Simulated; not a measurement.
Records of electronic-structure calculations.

(ZnSe)1(CdS)3 [001] superlattice, started as zinc blende: from the cell to its phonons. The structure is orthorhombic, space group Pmm2 (No. 25). The conventional cell has a = 4.053 Å, b = 4.080 Å, c = 11.632 Å, α = 90.00°, β = 90.00°, γ = 90.00°. Nearest to Cd lie 2 S at 2.52 Å and 2 Se at 2.61 Å. Nearest to Cd lie 4 S at 2.52 Å. Nearest to S lie 4 Cd at 2.52 Å. Nearest to S lie 2 Zn at 2.36 Å and 2 Cd at 2.52 Å. Farther neighbours and most contacts between anions are not listed. The calculation used DFT PBEsol, scalar-relativistic, plane waves, PAW, with cutoff 420 eV, 8×8×2 k-mesh, fixed occupations in one of its runs. The space group after relaxation (within 0.01 Å) is Pmm2, the volume per atom is 24.0 Å³ and the gap on the k-mesh is 0.906 eV. The highest optical mode at the zone centre (no LO-TO term) is 294 cm⁻¹ and the top of the zone-centre spectrum with the field is 296 cm⁻¹. The lowest optical zone-centre mode is 44.3 cm⁻¹. The mean high-frequency dielectric constant is 6.74 and the mean static dielectric constant is 10.2. The largest Born charge (third of the trace) is -2.21 e and the imaginary modes at Γ (the only wavevector solved) are none. It took 4 runs, 32 min in all on 8 threads of Arm Neoverse V2, shared host (the runs of this entry). The structure is stable against zone-centre distortions, since no mode there is imaginary; other wavevectors were not solved, so zone-boundary instabilities are untested. Without the field, the optical modes at Γ span 44 to 294 cm⁻¹. The structure was built from a prototype and need not be the compound's stable phase. The program's warnings: field response mesh resolution. With the field response the log warns that the k mesh is coarse for the force constants too, so the frequencies may not be converged. The starting cell was built on a prototype and not taken from a measurement, so the phase need not exist. With the macroscopic field of the longitudinal modes the top of the zone-centre spectrum lies at 296 cm⁻¹, against 294 cm⁻¹ without it. Averaged over orientations, the strongest Raman line at 532 nm and 300 K is at 294 cm⁻¹, among the modes without the field; their longitudinal partners can be Raman active too. The tensors are the static, non-resonant ones, while 532 nm light (2.33 eV) lies above the computed gap. These are harmonic frequencies at zero temperature: anharmonic shifts, linewidths and thermal expansion are left out.

[Hosts, paths, dates, database ids (printed as entryN), source tags and the programs' standing remarks are cut or masked in the printed files.]
